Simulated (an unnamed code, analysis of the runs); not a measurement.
# From contact to tunnelling in a linear Ge chain, part 3 of 4

Aim: how does the conductance of a linear Ge chain fall as one bond is opened?

unnamed code; DFT PBE, plane waves, PAW; relaxation of a chain's period (the session's first sound run).

So far, transmission at the energy nearest the Fermi level, one spin: step 4 (the open system, stretch of the bond -0.2 Å) 2.93; step 5 (stretch of the bond 0.3 Å) 2.82. Also conductance of the lead as this run defines it (G₀): step 3 (bands of the perfect wire) 3.00.

## Step 7: Transmission between the leads, stretch of the bond 0.7 Å

This step: DFT PBE, plane waves, PAW; transmission of a junction in a chain (unnamed code).

The bond is now opened by 0.7 Å, the other bonds kept.

The cell differs from the one that the last finished run ended in (c 30.926 → 31.326 Å).

File input.yaml:

```yaml
crystal:
  lattice:
    - [7.5, 0.0, 0.0]
    - [0.0, 7.5, 0.0]
    - [0.0, 0.0, 31.3259060491]
  atoms:
    - { symbol: Ge, position: [0.5, 0.5, 0.0] }
    - { symbol: Ge, position: [0.5, 0.5, 0.075204175] }
    - { symbol: Ge, position: [0.5, 0.5, 0.15040835] }
    - { symbol: Ge, position: [0.5, 0.5, 0.225612526] }
    - { symbol: Ge, position: [0.5, 0.5, 0.300816701] }
    - { symbol: Ge, position: [0.5, 0.5, 0.376020876] }
    - { symbol: Ge, position: [0.5, 0.5, 0.473570774] }
    - { symbol: Ge, position: [0.5, 0.5, 0.548774949] }
    - { symbol: Ge, position: [0.5, 0.5, 0.623979124] }
    - { symbol: Ge, position: [0.5, 0.5, 0.699183299] }
    - { symbol: Ge, position: [0.5, 0.5, 0.774387474] }
    - { symbol: Ge, position: [0.5, 0.5, 0.84959165] }
    - { symbol: Ge, position: [0.5, 0.5, 0.924795825] }
kpoints:
  mp_grid: { grid: [1, 1, 4] }
scf:
  occupations: { method: fermi_dirac, width: 0.05 }
hamiltonian:
  xc: pbe
output:
  transmission:
    e_range: [-2, 2]
    de: 0.035
    kmesh: [1, 1]
    reduced_basis: true
    leads: [[12, 0]]
  dos: { projected: true, e_range: [-4, 3] }
  write_potential: true
  write_density: true
  volumetric_format: npy
```

Launch:

```bash
dft run input.yaml --threads 4 --pin off --max-ram 8192MiB --backend cpu --events-out ev --progress --plain --runs-dir out
```

Numbers of over 12 decimals in the logs are rounded to 6 here.

The program printed:

```text
[...]
Crystal: 13 atoms, lattice volume = 1762.082 Å³
Basis set: ecut = 420 eV, 34481 PW (Γ)
Bands: 110, of which v1, the nominal top of the filled ones, is band 91 counted from 1 (90 counted from 0)
Symmetry: 16 space group operations
[...]
k-points: 3 of 4
[...]
basis      : 497 plane waves across, 39 finite elements along
  points     : 1, standing for a mesh of 1 x 1
[...]
filled         : 27.7 meV under the level at which it is neutral
    channels       : 3.000000e0 a spin
[...]
junction   : crystal 0 to crystal 0, -1.88 to 27.09 Å
    transmission   : 2.082953e0 a spin
[...]
conductance    : 2.8573e14 S/m² at 300 K (2.8565e14 on every other energy)
[...]
resistance     : 1.0798e-3 Ω µm² beyond half of each lead's own
[key lines of the parts left out:]
SCF converged after 9 iterations
Free energy (F): -55814.306622 eV
Fermi energy:    -2.624333 eV
```

Run time: 23 s. Hardware: 4 threads of Intel Xeon Platinum 8488C (Sapphire Rapids), shared host; peak memory 3 GiB; 86 s of CPU time.

Transmission, one spin against energy, zero at the Fermi level:

```tsv
energy (eV)	transmission, one spin
-2.000	0.623
-1.895	0.629
-1.790	0.635
-1.685	0.640
-1.615	0.643
-1.510	0.648
-1.405	0.652
-1.300	0.657
-1.195	0.661
-1.090	0.666
-0.985	0.820
-0.915	0.933
-0.810	1.15
-0.705	1.26
-0.600	1.32
-0.495	1.42
-0.390	1.60
-0.285	1.82
-0.215	1.95
-0.110	2.07
-0.040	2.09
-0.005	2.08
0.100	2.02
0.205	1.93
0.310	1.85
0.415	1.79
0.485	1.76
0.590	1.74
0.695	1.73
0.800	1.73
0.905	1.72
1.010	1.71
1.115	1.70
1.185	1.69
1.290	1.68
1.395	1.67
1.500	1.67
1.605	1.68
1.710	1.70
1.815	1.73
1.885	1.75
```

The conductance is 2.07 G₀, with 3 channels a spin open in the lead. The conductance is 0.74 times that of the last run that gave one. The lead's Hamiltonian steps by 74.1 meV, which the program calls too much for a lead.

## Step 8: The open system, stretch of the bond 1.2 Å

The bond is now opened by 1.2 Å, the other bonds kept.

The cell differs from the one that the last finished run ended in (c 31.326 → 31.826 Å).

input.yaml, the sections that differ from step 7:

```yaml
crystal:
  lattice:
    - [7.5, 0.0, 0.0]
    - [0.0, 7.5, 0.0]
    - [0.0, 0.0, 31.8259060491]
  atoms:
    - { symbol: Ge, position: [0.5, 0.5, 0.0] }
    - { symbol: Ge, position: [0.5, 0.5, 0.074022682] }
    - { symbol: Ge, position: [0.5, 0.5, 0.148045364] }
    - { symbol: Ge, position: [0.5, 0.5, 0.222068046] }
    - { symbol: Ge, position: [0.5, 0.5, 0.296090729] }
    - { symbol: Ge, position: [0.5, 0.5, 0.370113411] }
    - { symbol: Ge, position: [0.5, 0.5, 0.481841225] }
    - { symbol: Ge, position: [0.5, 0.5, 0.555863907] }
    - { symbol: Ge, position: [0.5, 0.5, 0.629886589] }
    - { symbol: Ge, position: [0.5, 0.5, 0.703909271] }
    - { symbol: Ge, position: [0.5, 0.5, 0.777931954] }
    - { symbol: Ge, position: [0.5, 0.5, 0.851954636] }
    - { symbol: Ge, position: [0.5, 0.5, 0.925977318] }
# kpoints, scf, hamiltonian, output: as in step 7
```

The program printed:

```text
[...]
Crystal: 13 atoms, lattice volume = 1790.207 Å³
Basis set: ecut = 420 eV, 35075 PW (Γ)
Bands: 110, of which v1, the nominal top of the filled ones, is band 91 counted from 1 (90 counted from 0)
Symmetry: 16 space group operations
[...]
k-points: 3 of 4
[...]
points     : 1, standing for a mesh of 1 x 1
[...]
filled         : 57.8 meV under the level at which it is neutral
    channels       : 3.000000e0 a spin
[...]
junction   : crystal 0 to crystal 0, -1.88 to 27.59 Å
    transmission   : 9.911907e-1 a spin
[...]
conductance    : 1.3536e14 S/m² at 300 K (1.3528e14 on every other energy)
[...]
resistance     : 4.9675e-3 Ω µm² beyond half of each lead's own
[key lines of the parts left out:]
SCF converged after 9 iterations
Free energy (F): -55814.142723 eV
Fermi energy:    -2.647373 eV
```

It took 24 s on 4 threads; peak memory 3.1 GiB.

Table of transmission, one spin by energy, zero at the Fermi level:

energy (eV), transmission, one spin and a bar from the least value:
```
   -2.000      0.263 
   -1.895      0.270 
   -1.790      0.276 #
   -1.685      0.282 #
   -1.615      0.285 #
   -1.510      0.291 #
   -1.405      0.297 #
   -1.300      0.303 ##
   -1.195      0.309 ##
   -1.090      0.315 ##
   -0.985      0.347 ###
   -0.915      0.369 ####
   -0.810      0.434 #######
   -0.705      0.482 #########
   -0.600      0.503 ##########
   -0.495      0.538 ###########
   -0.390      0.610 ##############
   -0.285      0.731 ###################
   -0.215      0.829 #######################
   -0.110      0.954 ############################
   -0.005      0.991 ##############################
    0.100      0.948 ############################
    0.205      0.879 #########################
    0.310      0.821 #######################
    0.415      0.785 ######################
    0.485      0.772 #####################
    0.590      0.765 #####################
    0.695      0.767 #####################
    0.800      0.773 #####################
    0.905      0.778 #####################
    1.010      0.780 #####################
    1.115      0.779 #####################
    1.185      0.777 #####################
    1.290      0.776 #####################
    1.395      0.776 #####################
    1.500      0.782 #####################
    1.605      0.793 ######################
    1.710      0.811 #######################
    1.815      0.835 ########################
    1.885      0.853 ########################
```

The conductance is 0.983 G₀, with 3 channels a spin open in the lead. The conductance is 0.47 times that of the last run that gave one. The lead's Hamiltonian steps by 104.7 meV, which the program calls too much for a lead. The largest term of the program's error estimate is 6 %.

## Step 9: Transmission, stretch of the bond 1.8 Å

The bond is now opened by 1.8 Å, the other bonds kept.

The cell differs from the one that the last finished run ended in (c 31.826 → 32.426 Å).

File input.yaml:

```yaml
crystal:
  lattice:
    - [7.5, 0.0, 0.0]
    - [0.0, 7.5, 0.0]
    - [0.0, 0.0, 32.4259060491]
  atoms:
    - { symbol: Ge, position: [0.5, 0.5, 0.0] }
    - { symbol: Ge, position: [0.5, 0.5, 0.072652987] }
    - { symbol: Ge, position: [0.5, 0.5, 0.145305974] }
    - { symbol: Ge, position: [0.5, 0.5, 0.217958961] }
    - { symbol: Ge, position: [0.5, 0.5, 0.290611948] }
    - { symbol: Ge, position: [0.5, 0.5, 0.363264934] }
    - { symbol: Ge, position: [0.5, 0.5, 0.491429092] }
    - { symbol: Ge, position: [0.5, 0.5, 0.564082079] }
    - { symbol: Ge, position: [0.5, 0.5, 0.636735066] }
    - { symbol: Ge, position: [0.5, 0.5, 0.709388052] }
    - { symbol: Ge, position: [0.5, 0.5, 0.782041039] }
    - { symbol: Ge, position: [0.5, 0.5, 0.854694026] }
    - { symbol: Ge, position: [0.5, 0.5, 0.927347013] }
kpoints:
  mp_grid: { grid: [1, 1, 4] }
scf:
  occupations: { method: fermi_dirac, width: 0.05 }
hamiltonian:
  xc: pbe
output:
  transmission:
    e_range: [-2, 2]
    de: 0.035
    kmesh: [1, 1]
    reduced_basis: true
    leads: [[12, 0]]
  dos: { projected: true, e_range: [-4, 3] }
  write_potential: true
  write_density: true
  volumetric_format: npy
  elf: true
```

The program printed:

```text
[...]
Crystal: 13 atoms, lattice volume = 1823.957 Å³
Basis set: ecut = 420 eV, 35645 PW (Γ)
Bands: 110, of which v1, the nominal top of the filled ones, is band 91 counted from 1 (90 counted from 0)
Symmetry: 16 space group operations
[...]
k-points: 3 of 4
[...]
points     : 1, standing for a mesh of 1 x 1
[...]
filled         : 61.4 meV under the level at which it is neutral
    channels       : 3.000000e0 a spin
[...]
junction   : crystal 0 to crystal 0, -1.88 to 28.19 Å
    transmission   : 2.883303e-1 a spin
[...]
conductance    : 3.9376e13 S/m² at 300 K (3.9354e13 on every other energy)
[...]
resistance     : 2.2976e-2 Ω µm² beyond half of each lead's own
[key lines of the parts left out:]
SCF converged after 9 iterations
Free energy (F): -55814.063295 eV
Fermi energy:    -2.673672 eV
```

Wall time 25 s (4 threads); peak memory 3.1 GiB.

The conductance is 0.286 G₀, with 3 channels a spin open in the lead. The conductance is 0.29 times that of the last run that gave one. The lead's Hamiltonian steps by 114.1 meV, which the program calls too much for a lead. The largest term of the program's error estimate is 7 %.

## Step 10: Conductance and thermopower from T(E)

This step: Landauer integrals over the computed T(E), interpolated linearly between its energies (analysis of the runs above).

This step gave:

- conductance at 300 K, interpolated from T(E): 0.2856 G₀
- thermopower at 300 K: -0.6434 μV/K
- Lorenz number over L0: 0.9739

T(E) held rigid; rough near sharp steps of T(E). Table of conductance at 300 K by shift of the leads' level:

shift of the leads' level (eV), conductance at 300 K (G₀) and a bar from the least value:
```
    -1.65      0.077 
    -1.55      0.080 
    -1.40      0.084 #
    -1.30      0.087 #
    -1.20      0.090 ##
    -1.10      0.094 ##
    -0.95      0.105 ####
    -0.85      0.116 #####
    -0.75      0.130 #######
    -0.65      0.139 ########
    -0.50      0.153 ##########
    -0.40      0.170 ############
    -0.30      0.198 ###############
    -0.15      0.256 ######################
    -0.05      0.282 ##########################
     0.05      0.284 ##########################
     0.15      0.272 #########################
     0.30      0.254 ######################
     0.40      0.248 #####################
     0.50      0.247 #####################
     0.65      0.252 ######################
     0.75      0.258 #######################
     0.85      0.264 ########################
     0.95      0.270 ########################
     1.10      0.278 #########################
     1.20      0.282 ##########################
     1.30      0.287 ##########################
     1.40      0.293 ###########################
     1.55      0.305 #############################
     1.65      0.316 ##############################
```

T(E) held rigid; rough near sharp steps of T(E). Table of thermopower at 300 K by shift of the leads' level:

shift of the leads' level (eV), thermopower at 300 K (μV/K) and a bar from the least value:
```
    -1.65       -2.6 ##################
    -1.55       -2.6 ##################
    -1.40       -2.6 ##################
    -1.30       -2.7 ##################
    -1.20       -2.8 ##################
    -1.10       -4.0 ################
    -0.95       -6.1 ############
    -0.85       -8.5 #######
    -0.75       -6.4 ###########
    -0.65       -4.1 ################
    -0.50       -6.3 ###########
    -0.40       -9.7 #####
    -0.30      -12.6 
    -0.15      -10.0 #####
    -0.05       -3.7 ################
     0.05        1.7 ##########################
     0.15        3.8 ##############################
     0.30        2.5 ############################
     0.40        0.9 #########################
     0.50       -0.4 ######################
     0.65       -1.5 ####################
     0.75       -1.7 ####################
     0.85       -1.7 ####################
     0.95       -1.5 ####################
     1.10       -1.2 #####################
     1.20       -1.2 #####################
     1.30       -1.4 ####################
     1.40       -1.7 ####################
     1.55       -2.3 ###################
     1.65       -2.7 ##################
```

The two levels move by half the bias each and T(E) is held rigid. The current from the zero-bias T(E) by bias:

```tsv
bias (V)	current from the zero-bias T(E) (μA)
0.000	0
0.100	2.21
0.200	4.37
0.300	6.46
0.400	8.45
0.500	10.3
0.600	12.1
0.700	13.9
0.800	15.5
0.900	17.1
1.000	18.7
1.100	20.2
1.200	21.7
1.300	23.2
1.400	24.8
1.500	26.3
1.600	27.8
1.700	29.2
1.800	30.7
1.900	32.2
2.000	33.6
```

The thermopower is -0.643 μV/K. The Lorenz ratio is 0.97, where the Wiedemann-Franz law gives 1. Moving the level by up to 0.1 eV either way gives -7.0 to 3.2 μV/K.

## Step 11: Transmission between the leads, stretch of the bond 2.5 Å

This step: DFT PBE, plane waves, PAW; transmission of a junction in a chain (unnamed code).

The bond is now opened by 2.5 Å, the other bonds kept.

The cell differs from the one that the last finished run ended in (c 32.426 → 33.126 Å).

File input.yaml:

```yaml
crystal:
  lattice:
    - [7.5, 0.0, 0.0]
    - [0.0, 7.5, 0.0]
    - [0.0, 0.0, 33.1259060491]
  atoms:
    - { symbol: Ge, position: [0.5, 0.5, 0.0] }
    - { symbol: Ge, position: [0.5, 0.5, 0.07111772] }
    - { symbol: Ge, position: [0.5, 0.5, 0.142235441] }
    - { symbol: Ge, position: [0.5, 0.5, 0.213353161] }
    - { symbol: Ge, position: [0.5, 0.5, 0.284470882] }
    - { symbol: Ge, position: [0.5, 0.5, 0.355588602] }
    - { symbol: Ge, position: [0.5, 0.5, 0.502175957] }
    - { symbol: Ge, position: [0.5, 0.5, 0.573293677] }
    - { symbol: Ge, position: [0.5, 0.5, 0.644411398] }
    - { symbol: Ge, position: [0.5, 0.5, 0.715529118] }
    - { symbol: Ge, position: [0.5, 0.5, 0.786646839] }
    - { symbol: Ge, position: [0.5, 0.5, 0.857764559] }
    - { symbol: Ge, position: [0.5, 0.5, 0.92888228] }
kpoints:
  mp_grid: { grid: [1, 1, 4] }
scf:
  occupations: { method: fermi_dirac, width: 0.05 }
hamiltonian:
  xc: pbe
output:
  transmission:
    e_range: [-2, 2]
    de: 0.035
    kmesh: [1, 1]
    reduced_basis: true
    leads: [[12, 0]]
  dos: { projected: true, e_range: [-4, 3] }
  write_potential: true
  write_density: true
  volumetric_format: npy
```

The program printed:

```text
[...]
Crystal: 13 atoms, lattice volume = 1863.332 Å³
Basis set: ecut = 420 eV, 36455 PW (Γ)
Bands: 110, of which v1, the nominal top of the filled ones, is band 91 counted from 1 (90 counted from 0)
Symmetry: 16 space group operations
[...]
k-points: 3 of 4
[...]
points     : 1, standing for a mesh of 1 x 1
[...]
filled         : 61.7 meV under the level at which it is neutral
    channels       : 3.000000e0 a spin
[...]
junction   : crystal 0 to crystal 0, -1.88 to 28.89 Å
    transmission   : 5.937601e-2 a spin
[...]
conductance    : 8.1317e12 S/m² at 300 K (8.1293e12 on every other energy)
[...]
resistance     : 1.2055e-1 Ω µm² beyond half of each lead's own
[key lines of the parts left out:]
SCF converged after 9 iterations
Free energy (F): -55814.030068 eV
Fermi energy:    -2.705605 eV
```

Run time: 25 s. Hardware: 4 threads; peak memory 3.2 GiB.

Transmission, one spin against energy, zero at the Fermi level:

```tsv
energy (eV)	transmission, one spin
-2.00	0.0115
-1.90	0.0122
-1.79	0.0129
-1.69	0.0137
-1.58	0.0145
-1.48	0.0153
-1.37	0.0162
-1.23	0.0175
-1.12	0.0185
-1.02	0.0203
-0.92	0.0218
-0.81	0.0247
-0.70	0.0273
-0.60	0.0292
-0.49	0.0317
-0.39	0.0355
-0.28	0.0415
-0.18	0.0497
-0.07	0.0570
-0.01	0.0594
0.07	0.0598
0.17	0.0587
0.28	0.0581
0.38	0.0586
0.48	0.0601
0.59	0.0626
0.69	0.0655
0.80	0.0689
0.91	0.0723
1.01	0.0759
1.11	0.0795
1.22	0.0833
1.36	0.0889
1.47	0.0939
1.57	0.0996
1.68	0.106
1.78	0.114
1.89	0.123
1.99	0.133
```

The conductance is 0.0590 G₀, with 3 channels a spin open in the lead. The conductance is 0.21 times that of the last run that gave one. The lead's Hamiltonian steps by 116.3 meV, which the program calls too much for a lead. The largest term of the program's error estimate is 8 %.

## Step 12: Transmission between the leads, stretch of the bond 3.3 Å

The bond is now opened by 3.3 Å, the other bonds kept.

The cell differs from the one that the last finished run ended in (c 33.126 → 33.926 Å).

input.yaml, the sections that differ from step 11:

```yaml
crystal:
  lattice:
    - [7.5, 0.0, 0.0]
    - [0.0, 7.5, 0.0]
    - [0.0, 0.0, 33.9259060491]
  atoms:
    - { symbol: Ge, position: [0.5, 0.5, 0.0] }
    - { symbol: Ge, position: [0.5, 0.5, 0.069440708] }
    - { symbol: Ge, position: [0.5, 0.5, 0.138881415] }
    - { symbol: Ge, position: [0.5, 0.5, 0.208322123] }
    - { symbol: Ge, position: [0.5, 0.5, 0.277762831] }
    - { symbol: Ge, position: [0.5, 0.5, 0.347203539] }
    - { symbol: Ge, position: [0.5, 0.5, 0.513915046] }
    - { symbol: Ge, position: [0.5, 0.5, 0.583355754] }
    - { symbol: Ge, position: [0.5, 0.5, 0.652796461] }
    - { symbol: Ge, position: [0.5, 0.5, 0.722237169] }
    - { symbol: Ge, position: [0.5, 0.5, 0.791677877] }
    - { symbol: Ge, position: [0.5, 0.5, 0.861118585] }
    - { symbol: Ge, position: [0.5, 0.5, 0.930559292] }
# kpoints, scf, hamiltonian, output: as in step 11
```

The program printed:

```text
[...]
Crystal: 13 atoms, lattice volume = 1908.332 Å³
Basis set: ecut = 420 eV, 37329 PW (Γ)
Bands: 110, of which v1, the nominal top of the filled ones, is band 91 counted from 1 (90 counted from 0)
Symmetry: 16 space group operations
[...]
k-points: 3 of 4
[...]
points     : 1, standing for a mesh of 1 x 1
[...]
filled         : 62.0 meV under the level at which it is neutral
    channels       : 3.000000e0 a spin
[...]
junction   : crystal 0 to crystal 0, -1.88 to 29.69 Å
    transmission   : 9.601171e-3 a spin
[...]
conductance    : 1.3196e12 S/m² at 300 K (1.3197e12 on every other energy)
[...]
resistance     : 7.5536e-1 Ω µm² beyond half of each lead's own
[key lines of the parts left out:]
SCF converged after 9 iterations
Free energy (F): -55814.017586 eV
Fermi energy:    -2.742726 eV
```

Wall time 24 s (4 threads); peak memory 3.3 GiB.

Transmission, one spin against energy, zero at the Fermi level:

```tsv
energy (eV)	transmission, one spin
-2.000	0.00145
-1.895	0.00157
-1.790	0.00169
-1.685	0.00182
-1.615	0.00192
-1.510	0.00207
-1.405	0.00223
-1.300	0.00241
-1.195	0.00261
-1.090	0.00283
-0.985	0.00312
-0.915	0.00333
-0.810	0.00377
-0.705	0.00421
-0.600	0.00460
-0.495	0.00508
-0.390	0.00573
-0.285	0.00666
-0.215	0.00746
-0.110	0.00872
-0.005	0.00960
0.100	0.00999
0.205	0.0103
0.310	0.0106
0.415	0.0112
0.485	0.0117
0.590	0.0126
0.695	0.0135
0.800	0.0146
0.905	0.0159
1.010	0.0172
1.115	0.0186
1.185	0.0196
1.290	0.0213
1.395	0.0232
1.500	0.0254
1.605	0.0280
1.710	0.0310
1.815	0.0345
1.885	0.0372
```

The conductance is 0.00958 G₀, with 3 channels a spin open in the lead. The conductance is 0.16 times that of the last run that gave one. The lead's Hamiltonian steps by 116.7 meV, which the program calls too much for a lead. The largest term of the program's error estimate is 14 %.

[end of part 3 of 4]

[Logs are printed without paths, hosts, clocks, repeated set-up lines and the standing remarks that a program may print on its own settings, such as how far it seeks lower states.]

[Hosts, paths, dates, database ids (printed as entryN), source tags and the programs' standing remarks are cut or masked in the printed files.]
